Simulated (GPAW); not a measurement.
# Ballistic transport through a Rh chain with a Se atom bridging one bond, from relaxation to T(E), part 2 of 3

How well does a Rh chain with a Se atom bridging one bond conduct once its atoms have relaxed, and how much do cheaper levels lose?

GPAW 26.7.0; GPAW LCAO, PAW setups; relaxation of the junction within the symmetry of its start, lead ends held (the session's first sound run).

So far, transmission at the Fermi level (one spin): step 3 (GPAW, dzp) 2.02.

**4. GPAW, szp: basis = "szp(dzp)"**

Level of this step: GPAW LCAO, PAW setups; Landauer transmission from Green's functions with principal layers (ASE), zero bias (GPAW).

One radial function a shell plus polarisation makes the matrices smaller; the question is what that costs.

Input file run.py:

```python
import json
import numpy as np
from ase import Atoms
from ase.transport.calculators import TransportCalculator
from gpaw import GPAW, FermiDirac
from gpaw.lcao.tools import get_lcao_hamiltonian
from scipy.linalg import eigh

# The junction with lead layers at both ends, along the third cell vector
device = Atoms(
    ['Rh', 'Rh', 'Rh', 'Rh', 'Rh', 'Rh', 'Rh', 'Rh', 'Se', 'Rh', 'Rh', 'Rh', 'Rh', 'Rh', 'Rh', 'Rh', 'Rh'],
    positions=[
        [4.50000, 4.50000, 1.15000],
        [4.50000, 4.50000, 3.45000],
        [4.50000, 4.50000, 5.75000],
        [4.50000, 4.50000, 8.05000],
        [4.50000, 4.50000, 10.35000],
        [4.50000, 4.50000, 12.65000],
        [4.50000, 4.50000, 14.95000],
        [3.28428, 4.50000, 17.02306],
        [5.04445, 4.50000, 18.50000],
        [3.28428, 4.50000, 19.97694],
        [4.50000, 4.50000, 22.05000],
        [4.50000, 4.50000, 24.35000],
        [4.50000, 4.50000, 26.65000],
        [4.50000, 4.50000, 28.95000],
        [4.50000, 4.50000, 31.25000],
        [4.50000, 4.50000, 33.55000],
        [4.50000, 4.50000, 35.85000]],
    cell=[[9.0, 0.0, 0.0], [0.0, 9.0, 0.0], [0.0, 0.0, 37.0]],
    pbc=True)

# One principal layer of the lead: the first 5 atoms of the device
lead = Atoms(
    ['Rh', 'Rh', 'Rh', 'Rh', 'Rh'],
    positions=[
        [4.50000, 4.50000, 1.15000],
        [4.50000, 4.50000, 3.45000],
        [4.50000, 4.50000, 5.75000],
        [4.50000, 4.50000, 8.05000],
        [4.50000, 4.50000, 10.35000]],
    cell=[[9.0, 0.0, 0.0], [0.0, 9.0, 0.0], [0.0, 0.0, 11.5]],
    pbc=True)

settings = dict(mode='lcao', basis='szp(dzp)', xc='PBE', h=0.2,
                occupations=FermiDirac(0.1), maxiter=250,
                mixer=dict(beta=0.1, nmaxold=8, weight=100.0),
                convergence=dict(density=0.0001))
energies = np.arange(-2, 2 + 1e-9, 0.025)
eta = 0.0001
n1, n2 = 1, 1
# k and -k transmit alike, so half of the mesh across the current serves
mesh = [(i, j) for i in range(n1) for j in range(n2) if (i, j) <= (-i % n1, -j % n2)]
weights = np.array([1 if (i, j) == (-i % n1, -j % n2) else 2 for i, j in mesh]) / (n1 * n2)


def ground_state(atoms, size, txt):
    atoms.calc = GPAW(kpts={'size': size, 'gamma': True}, symmetry={'tolerance': 1e-3}, txt=txt, **settings)
    atoms.get_potential_energy()
    return atoms.calc.get_fermi_level()


def blocks(atoms, fermi, points, nz, cells):
    """H - E_F S and S between cell 0 and the cells above it, at each point across the current."""
    kz = np.arange(nz) / nz
    calc = atoms.calc.fixed_density(kpts=[(*k, z) for k in points for z in kz], symmetry='off', txt=None)
    H, S = get_lcao_hamiltonian(calc)
    H = (H - fermi * S).reshape(len(H), len(points), nz, *S.shape[1:])
    S = S.reshape(H.shape[1:])
    phases = [np.exp(-2j * np.pi * kz * R) / nz for R in cells]
    return [(np.einsum('skzij,z->ksij', H, p), np.einsum('kzij,z->kij', S, p)) for p in phases]


def pair(a, b):
    return np.block([[a, b], [b.T.conj(), a]])


def count_channels(h, s, cells, nk=240):
    """Half the number of times that the lead's bands cross each energy, unfolded to its shortest repeat."""
    b = len(h) // cells
    bands = []
    for k in (np.arange(nk + 1) + 0.5) / nk:
        hk, sk = h[:b, :b].copy(), s[:b, :b].copy()
        for R in range(1, cells):
            phase, block = np.exp(2j * np.pi * k * R), slice(R * b, (R + 1) * b)
            hk += h[:b, block] * phase + (h[:b, block] * phase).T.conj()
            sk += s[:b, block] * phase + (s[:b, block] * phase).T.conj()
        w, u = eigh(sk)
        x = u[:, w > 1e-5] / w[w > 1e-5]**0.5  # drop near-dependent combinations
        bands.append(np.r_[eigh(x.T.conj() @ hk @ x, eigvals_only=True), [1e9] * (w <= 1e-5).sum()])
    below = np.array(bands)[:, :, None] < energies
    return (below[1:] != below[:-1]).sum((0, 1)) / 2


fermi_lead = ground_state(lead, (1, 1, 10), 'lead.txt')
fermi_device = ground_state(device, (1, 1, 2), 'device.txt')
T, channels, eigen, tail, misfit, shifts = [], [], [], 0.0, 0.0, []
for first in range(0, len(mesh), 384):
    points = [(i / n1, j / n2) for i, j in mesh[first:first + 384]]
    (H0k, S0k), (H1k, S1k), (H2k, _) = blocks(lead, fermi_lead, points, 5, range(3))
    [(Hk, Sk)] = blocks(device, fermi_device, points, 2, [0])
    tail = max(tail, abs(H2k).max())
    for H0, S0, H1, S1, H, S in zip(H0k, S0k, H1k, S1k, Hk, Sk):
        n = len(S0)
        # Shift the lead onto the potential of the device's first layer
        shift = ((H[:, 0, 0] - H0[:, 0, 0]) / S0[0, 0]).real.mean()
        shifts.append(shift)
        misfit = max(misfit, abs(H[:, :n, :n] - H0 - shift * S0).max())
        Tk, Ck, Ek = [], [], []
        for s in range(len(H)):
            t = s % len(H0)  # a lead without moments serves both spins
            h1, s1 = pair(H0[t] + shift * S0, H1[t] + shift * S1), pair(S0, S1)
            leads = dict(h1=h1, s1=s1, energies=energies, eta=eta, eta1=eta, eta2=eta)
            calc = TransportCalculator(h=H[s], s=S, eigenchannels=3, **leads)
            Tk.append(calc.get_transmission())
            Ek.append(np.sort(calc.eigenchannels_ne, axis=0)[::-1])
            Ck.append(count_channels(h1, s1, 10))
        T.append(Tk)
        channels.append(Ck)
        eigen.append(Ek)
T, channels = np.array(T), np.array(channels)
mean, open_channels = np.einsum('kse,k->se', T, weights), np.einsum('kse,k->se', channels, weights)

print(f'basis functions: device {len(S)}, principal layer {n}')
print(f'Fermi level: lead {fermi_lead:.4f} eV, device {fermi_device:.4f} eV; lead shifted by {np.mean(shifts):.4f} eV')
print(f'largest coupling past the next layer {tail:.2e} eV, largest misfit of the first layer {misfit:.3f} eV')
print('  E-E_F (eV)   ' + 'T (one spin)  channels')
for e, t, c in zip(energies, mean.T, open_channels.T):
    print(f'{e:10.3f}  ', *[f'{x:11.4e}' for x in t], *[f'{x:9.4f}' for x in c])

kT = 8.617333e-5 * 300
fine = np.linspace(energies[0], energies[-1], 4001)
both = np.exp(np.interp(fine, energies, np.log(np.maximum(mean.sum(0) * 2 / len(mean), 1e-30))))
fermi = lambda mu: 1 / (1 + np.exp(np.clip((fine - mu) / kT, -200, 200)))
slope = fermi(0) * (1 - fermi(0)) / kT
G = np.trapezoid(both * slope, fine) / 2
seebeck = -np.trapezoid(both * slope * fine, fine) / (2 * G * 300) * 1e6
print(f'conductance at 300 K: {G:.5g} G0 a cell; thermopower {seebeck:.4g} uV/K')
bias = [0.1, 0.2, 0.5, 1.0, 1.5, 2.0]
current = [38.74 * np.trapezoid(both * (fermi(V / 2) - fermi(-V / 2)), fine) for V in bias]
for V, I in zip(bias, current):
    print(f'current from the zero-bias T(E) at {V} V: {I:.5g} uA')
zero = abs(energies).argmin()
json.dump(dict(energies=energies.tolist(), T=mean.tolist(), channels=open_channels.tolist(), G=G, seebeck=seebeck,
               bias=bias, current=current, tail=tail, misfit=misfit, shift=np.mean(shifts), n_device=len(S), n_lead=n,
               fermi=[fermi_lead, fermi_device], energy=device.get_potential_energy(),
               moments=device.get_magnetic_moments().tolist(), mesh=mesh, weights=weights.tolist(),
               T_k=T[:, :, zero].tolist(), eigen=np.array(eigen[0]).tolist()), open('result.json', 'w'))
```

The run is started by

```console
> OMP_NUM_THREADS=1 OPENBLAS_NUM_THREADS=1 python run.py
```

What it wrote:

```text
basis functions: device 249, principal layer 75
Fermi level: lead -3.6290 eV, device -3.5011 eV; lead shifted by -0.0003 eV
largest coupling past the next layer 2.08e-04 eV, largest misfit of the first layer 0.080 eV
  E-E_F (eV)   T (one spin)  [channel counts left out]
    -2.000    1.0525e+00
    -1.975    1.0659e+00
    -1.950    1.0774e+00
    -1.925    1.0864e+00
    -1.900    1.0926e+00
    -1.875    1.0954e+00
    -1.850    1.0944e+00
    -1.825    1.0894e+00
    -1.800    1.0802e+00
    -1.775    1.0667e+00
    -1.750    1.0491e+00
    -1.725    1.0276e+00
    -1.700    1.0026e+00
    -1.675    9.7450e-01
    -1.650    9.4375e-01
    -1.625    9.1080e-01
[...]
1.825    5.9535e-02
     1.850    5.3664e-02
     1.875    4.8335e-02
     1.900    4.3603e-02
     1.925    3.9540e-02
     1.950    3.6235e-02
     1.975    3.3812e-02
     2.000    3.2456e-02
conductance at 300 K: 2.0827 G0 a cell; thermopower 11.4 uV/K
current from the zero-bias T(E) at 0.1 V: 16.048 uA
current from the zero-bias T(E) at 0.2 V: 31.325 uA
current from the zero-bias T(E) at 0.5 V: 72.88 uA
current from the zero-bias T(E) at 1.0 V: 132.42 uA
current from the zero-bias T(E) at 1.5 V: 179.88 uA
current from the zero-bias T(E) at 2.0 V: 219.29 uA
```

Wall time 4.4 min (1 thread of Arm Neoverse V1, shared host); peak memory 1.4 GiB.

This step gave:

```
conductance                                    : 2.083 G₀
largest coupling past the next principal layer : 2.08e-4 eV
largest misfit of the first principal layer    : 0.08024 eV
shift that aligns the lead                     : -3.44e-4 eV
basis functions of the junction                : 249
basis functions of a principal layer           : 75
transmission at the Fermi level (one spin)     : 2.054
```

One spin. Table of transmission, zone mean by energy, zero at the Fermi level:

```tsv
energy (eV)	transmission, zone mean
-2.000	1.05
-1.900	1.09
-1.800	1.08
-1.700	1.00
-1.600	0.876
-1.500	0.726
-1.400	0.567
-1.300	0.396
-1.200	0.368
-1.100	1.24
-1.050	1.52
-1.000	1.46
-0.900	1.27
-0.800	1.37
-0.700	1.44
-0.600	1.51
-0.500	1.65
-0.400	1.87
-0.300	2.15
-0.200	2.29
-0.150	2.30
-0.100	2.29
0.000	2.05
0.100	1.18
0.200	1.26
0.300	1.18
0.400	1.11
0.500	1.04
0.600	0.970
0.700	0.884
0.800	0.769
0.900	0.665
1.000	0.542
1.100	0.392
1.200	0.320
1.300	0.263
1.400	0.214
1.500	0.170
1.600	0.130
1.700	0.0955
1.800	0.0659
1.900	0.0436
2.000	0.0325
```

Not self-consistent under bias; the bias window is split evenly. Table of current through one cell, from the zero-bias transmission by bias:

```tsv
bias (V)	current through one cell, from the zero-bias transmission (μA)
0.100	16.0
0.200	31.3
0.500	72.9
1.000	132
1.500	180
2.000	219
```

Transmission of the three most open eigenchannels against energy, zero at the Fermi level:

```tsv
energy (eV)	channel 1	channel 2	channel 3
-2.000	0.812	0.141	0.0992
-1.900	0.779	0.180	0.134
-1.800	0.715	0.210	0.155
-1.700	0.627	0.223	0.153
-1.600	0.534	0.215	0.127
-1.500	0.449	0.185	0.0917
-1.400	0.378	0.132	0.0578
-1.300	0.316	0.0474	0.0321
-1.200	0.258	0.0934	0.0162
-1.100	0.859	0.320	0.0307
-1.000	0.865	0.389	0.109
-0.900	0.879	0.139	0.137
-0.800	0.983	0.164	0.137
-0.700	0.994	0.218	0.170
-0.600	0.980	0.281	0.203
-0.500	0.985	0.410	0.227
-0.400	0.993	0.605	0.252
-0.300	0.992	0.869	0.270
-0.200	0.991	0.980	0.306
-0.100	0.993	0.988	0.303
0.000	0.981	0.807	0.261
0.100	0.968	0.203	0.00723
0.200	0.957	0.157	0.135
0.300	0.946	0.117	0.113
0.400	0.931	0.0847	0.0841
0.500	0.911	0.0622	0.0589
0.600	0.878	0.0451	0.0394
0.700	0.823	0.0321	0.0239
0.800	0.733	0.0218	0.0104
0.900	0.649	0.0130	0.00213
1.000	0.536	0.00493	4.6e-4
1.100	0.392	3.1e-7	8.1e-11
1.200	0.320	3.1e-7	0
1.300	0.263	3.2e-7	0
1.400	0.214	3.2e-7	0
1.500	0.170	3.2e-7	0
1.600	0.130	3.2e-7	0
1.700	0.0955	3.3e-7	0
1.800	0.0659	3.4e-7	0
1.900	0.0436	3.7e-7	0
2.000	0.0325	4.2e-7	0
```

The conductance, 2.08 G₀, lies 0.8 % above that of the dzp run.

**5. Minimal basis**

One function for each valence shell of the setup, as for a first survey of a large system.

Changes to run.py since step 4:

```diff
@@ -44,3 +44,3 @@
 
-settings = dict(mode='lcao', basis='szp(dzp)', xc='PBE', h=0.2,
+settings = dict(mode='lcao', basis='sz(dzp)', xc='PBE', h=0.2,
                 occupations=FermiDirac(0.1), maxiter=250,
```

What it wrote:

```text
basis functions: device 196, principal layer 60
Fermi level: lead -3.6415 eV, device -3.5154 eV; lead shifted by -0.0006 eV
largest coupling past the next layer 2.07e-04 eV, largest misfit of the first layer 0.054 eV
  E-E_F (eV)   T (one spin)  [channel counts left out]
    -2.000    1.0779e+00
    -1.975    1.0935e+00
    -1.950    1.1070e+00
[...]
1.975    4.2475e-02
     2.000    4.2412e-02
conductance at 300 K: 2.0939 G0 a cell; thermopower 11.26 uV/K
current from the zero-bias T(E) at 0.1 V: 16.139 uA
current from the zero-bias T(E) at 0.2 V: 31.537 uA
current from the zero-bias T(E) at 0.5 V: 73.451 uA
current from the zero-bias T(E) at 1.0 V: 133.09 uA
current from the zero-bias T(E) at 1.5 V: 180.77 uA
current from the zero-bias T(E) at 2.0 V: 221.14 uA
```

Wall time 3.7 min (1 thread); peak memory 1.4 GiB.

Numbers from this step:

```yaml
conductance: 2.094 G₀
largest_coupling_past_the_next_principal_layer: 2.07e-4 eV
largest_misfit_of_the_first_principal_layer: 0.05403 eV
shift_that_aligns_the_lead: -5.58e-4 eV
basis_functions_of_the_junction: 196
basis_functions_of_a_principal_layer: 60
transmission_at_the_fermi_level_one_spin: 2.068
```

The conductance, 2.09 G₀, lies 1.3 % above that of the dzp run.

**6. RPBE in the dzp basis: xc = "RPBE"**

Back in the dzp basis, the functional changes from PBE to RPBE, to set the spread between functionals beside that between bases.

Changes to run.py since step 5:

```diff
@@ -44,3 +44,3 @@
 
-settings = dict(mode='lcao', basis='sz(dzp)', xc='PBE', h=0.2,
+settings = dict(mode='lcao', basis='dzp', xc='RPBE', h=0.2,
                 occupations=FermiDirac(0.1), maxiter=250,
```

What it wrote:

```text
basis functions: device 445, principal layer 135
Fermi level: lead -3.6037 eV, device -3.4671 eV; lead shifted by 0.0002 eV
largest coupling past the next layer 2.03e-04 eV, largest misfit of the first layer 0.074 eV
  E-E_F (eV)   T (one spin)  [channel counts left out]
    -2.000    1.0429e+00
    -1.975    1.0547e+00
    -1.950    1.0642e+00
[...]
1.975    1.1472e-01
     2.000    1.2420e-01
conductance at 300 K: 2.0446 G0 a cell; thermopower 10.5 uV/K
current from the zero-bias T(E) at 0.1 V: 15.839 uA
current from the zero-bias T(E) at 0.2 V: 31.187 uA
current from the zero-bias T(E) at 0.5 V: 72.98 uA
current from the zero-bias T(E) at 1.0 V: 133.91 uA
current from the zero-bias T(E) at 1.5 V: 183.13 uA
current from the zero-bias T(E) at 2.0 V: 225.9 uA
```

The job ended after 6.5 min (1 thread; peak memory 1.5 GiB).

Numbers from this step:

```yaml
conductance: 2.045 G₀
largest_coupling_past_the_next_principal_layer: 2.03e-4 eV
largest_misfit_of_the_first_principal_layer: 0.07410 eV
shift_that_aligns_the_lead: 1.95e-4 eV
basis_functions_of_the_junction: 445
basis_functions_of_a_principal_layer: 135
transmission_at_the_fermi_level_one_spin: 1.990
```

The conductance, 2.04 G₀, lies 1.1 % below that of the dzp run.

**7. Without the relaxation: geometry = "as built"**

The dzp basis with PBE on the structure as first built shows what the relaxation was worth.

Changes to run.py since step 6:

```diff
@@ -19,5 +19,5 @@
         [4.50000, 4.50000, 14.95000],
-        [3.28428, 4.50000, 17.02306],
-        [5.04445, 4.50000, 18.50000],
-        [3.28428, 4.50000, 19.97694],
+        [4.50000, 4.50000, 17.25000],
+        [6.40166, 4.50000, 18.50000],
+        [4.50000, 4.50000, 19.75000],
         [4.50000, 4.50000, 22.05000],
@@ -44,3 +44,3 @@
 
-settings = dict(mode='lcao', basis='dzp', xc='RPBE', h=0.2,
+settings = dict(mode='lcao', basis='dzp', xc='PBE', h=0.2,
                 occupations=FermiDirac(0.1), maxiter=250,
```

What it wrote:

```text
basis functions: device 445, principal layer 135
Fermi level: lead -3.7264 eV, device -3.6349 eV; lead shifted by 0.0023 eV
largest coupling past the next layer 2.07e-04 eV, largest misfit of the first layer 0.035 eV
  E-E_F (eV)   T (one spin)  [channel counts left out]
    -2.000    1.4630e+00
    -1.975    1.4579e+00
    -1.950    1.4515e+00
[...]
1.975    1.2393e-01
     2.000    1.3391e-01
conductance at 300 K: 2.4776 G0 a cell; thermopower 24.55 uV/K
current from the zero-bias T(E) at 0.1 V: 19.342 uA
current from the zero-bias T(E) at 0.2 V: 39.281 uA
current from the zero-bias T(E) at 0.5 V: 102.9 uA
current from the zero-bias T(E) at 1.0 V: 217.47 uA
current from the zero-bias T(E) at 1.5 V: 334.4 uA
current from the zero-bias T(E) at 2.0 V: 443.74 uA
```

The job ended after 6.3 min (1 thread; peak memory 1.5 GiB).

Numbers from this step:

```yaml
conductance: 2.478 G₀
largest_coupling_past_the_next_principal_layer: 2.07e-4 eV
largest_misfit_of_the_first_principal_layer: 0.03474 eV
shift_that_aligns_the_lead: 0.002332 eV
transmission_at_the_fermi_level_one_spin: 2.413
```

One spin. Transmission, zone mean against energy, zero at the Fermi level:

```tsv
energy (eV)	transmission, zone mean
-2.000	1.46
-1.900	1.44
-1.800	1.43
-1.700	1.51
-1.600	1.72
-1.500	1.99
-1.400	2.24
-1.300	2.41
-1.275	2.43
-1.200	2.13
-1.100	2.83
-1.000	3.19
-0.950	4.65
-0.900	3.87
-0.800	3.97
-0.700	3.97
-0.600	3.94
-0.500	3.94
-0.400	3.86
-0.300	3.79
-0.200	3.67
-0.100	3.40
0.000	2.41
0.100	1.84
0.200	1.90
0.300	2.04
0.400	2.10
0.500	2.12
0.600	2.11
0.700	2.06
0.800	1.96
0.900	1.76
1.000	1.44
1.100	0.958
1.200	0.774
1.300	0.550
1.400	0.354
1.500	0.224
1.600	0.146
1.700	0.107
1.800	0.0950
1.900	0.103
2.000	0.134
```

The conductance, 2.48 G₀, lies 20 % above that of the dzp run.

**8. The ladder**

Times are for 1 thread of Arm Neoverse V1, shared host. The runs compared:

```tsv
no.	run	conductance (G₀)	time	memory (GiB)
1	dzp	2.067	7.2 min	1.5
2	szp	2.083	4.4 min	1.4
3	sz	2.094	3.7 min	1.4
4	dzp RPBE	2.045	6.5 min	1.5
5	asbuilt	2.478	6.3 min	1.5
```

**9. The levels side by side**

The curves are compared point by point over the common energies.

This step: comparison of transmission and cost over codes, levels and geometry (GPAW 26.7.0).

Ladder, by row:

```tsv
step	code	T at the Fermi level (sum over the listed spins)	conductance (G0)	r.m.s. T(E) from the first	wall time (s)	peak memory (GiB)	threads
dzp	GPAW	2.018	2.067	0	430.8	1.5	1
szp	GPAW	2.054	2.083	0.07282	266.3	1.43	1
sz	GPAW	2.068	2.094	0.08963	224.5	1.37	1
dzp-RPBE	GPAW	1.99	2.045	0.06433	387.2	1.5	1
asbuilt	GPAW	2.413	2.478	1.3	376.2	1.49	1
```

Transmission, zone mean, sum over the listed spins against energy, zero at the Fermi level:

```tsv
energy (eV)	dzp	szp	sz	dzp-RPBE	asbuilt
-2.000	1.03	1.05	1.08	1.04	1.46
-1.900	1.06	1.09	1.13	1.07	1.44
-1.800	1.04	1.08	1.12	1.05	1.43
-1.700	0.944	1.00	1.05	0.955	1.51
-1.600	0.813	0.876	0.924	0.820	1.72
-1.500	0.665	0.726	0.772	0.669	1.99
-1.400	0.511	0.567	0.607	0.513	2.24
-1.300	0.345	0.396	0.431	0.343	2.41
-1.200	0.567	0.368	0.372	0.562	2.13
-1.100	1.39	1.24	1.55	1.39	2.83
-1.000	1.45	1.46	1.52	1.46	3.19
-0.950	1.70	1.30	1.36	1.35	4.65
-0.900	1.32	1.27	1.32	2.03	3.87
-0.800	1.42	1.37	1.39	1.42	3.97
-0.700	1.50	1.44	1.44	1.50	3.97
-0.600	1.57	1.51	1.51	1.57	3.94
-0.500	1.72	1.65	1.65	1.72	3.94
-0.400	1.93	1.87	1.86	1.94	3.86
-0.300	2.19	2.15	2.14	2.20	3.79
-0.200	2.31	2.29	2.30	2.31	3.67
-0.175	2.31	2.30	2.31	2.31	3.60
-0.150	2.31	2.30	2.31	2.31	3.53
-0.100	2.30	2.29	2.30	2.30	3.40
0.000	2.02	2.05	2.07	1.99	2.41
0.075	2.18	1.85	1.93	2.14	1.91
0.100	1.23	1.18	1.19	1.20	1.84
0.200	1.26	1.26	1.28	1.25	1.90
0.300	1.20	1.18	1.20	1.19	2.04
0.400	1.13	1.11	1.12	1.12	2.10
0.500	1.07	1.04	1.05	1.06	2.12
0.600	1.00	0.970	0.978	0.996	2.11
0.700	0.927	0.884	0.891	0.924	2.06
0.800	0.824	0.769	0.776	0.826	1.96
0.900	0.697	0.665	0.679	0.700	1.76
1.000	0.607	0.542	0.539	0.612	1.44
1.100	0.446	0.392	0.376	0.448	0.958
1.200	0.371	0.320	0.301	0.372	0.774
1.300	0.312	0.263	0.244	0.314	0.550
1.400	0.251	0.214	0.197	0.264	0.354
1.500	0.218	0.170	0.155	0.221	0.224
1.600	0.178	0.130	0.120	0.182	0.146
1.700	0.143	0.0955	0.0899	0.149	0.107
1.800	0.114	0.0659	0.0656	0.122	0.0950
1.900	0.0954	0.0436	0.0485	0.108	0.103
2.000	0.102	0.0325	0.0424	0.124	0.134
```

(Continued in part 3 of 3.)

[Logs are printed without paths, hosts, clocks, repeated set-up lines and the standing remarks that a program may print on its own settings, such as how far it seeks lower states.]

[Hosts, paths, dates, database ids (printed as entryN), source tags and the programs' standing remarks are cut or masked in the printed files.]
